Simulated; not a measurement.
Computed results, one entry a study.

```
! title: Rb3Bi (model cell, started as anti-ReO3 type): the cell at rest
! method: DFT PBEsol, scalar-relativistic, plane waves, PAW
! program: unnamed code
! settings of one run: cutoff 420 eV, 6×6×6 k-mesh, Methfessel-Paxton occupations, smearing width 0.15 eV
! cost: 4 runs, 32 s in all on 4 threads of Intel Xeon Platinum 8259CL at 2.50GHz (Skylake/Cascade Lake), shared host (the runs of this entry)
! notes: The structure was built from a prototype and need not be the compound’s stable phase. Spin-orbit coupling is left out, which can matter for the heavy elements here. The starting cell was built on a prototype and not taken from a measurement, so the phase need not exist.
! space group after relaxation (within 0.01 Å): Pm-3m
! lattice constant a: 7.213 Å
! lattice constant b: 7.213 Å
! lattice constant c: 7.213 Å
! volume per atom: 93.8 Å³
CELL_PARAMETERS angstrom
7.21260 0.00000 0.00000
0.00000 7.21260 0.00000
0.00000 0.00000 7.21260
ATOMIC_POSITIONS crystal
Bi 0.00000 0.00000 0.00000
Rb 0.50000 0.00000 0.00000
Rb 0.00000 0.50000 0.00000
Rb 0.00000 0.00000 0.50000
```

[Logs are printed without paths, hosts, clocks, repeated set-up lines and the standing remarks that a program may print on its own settings, such as how far it seeks lower states.]

[Hosts, paths, dates, database ids (printed as entryN), source tags and the programs' standing remarks are cut or masked in the printed files.]
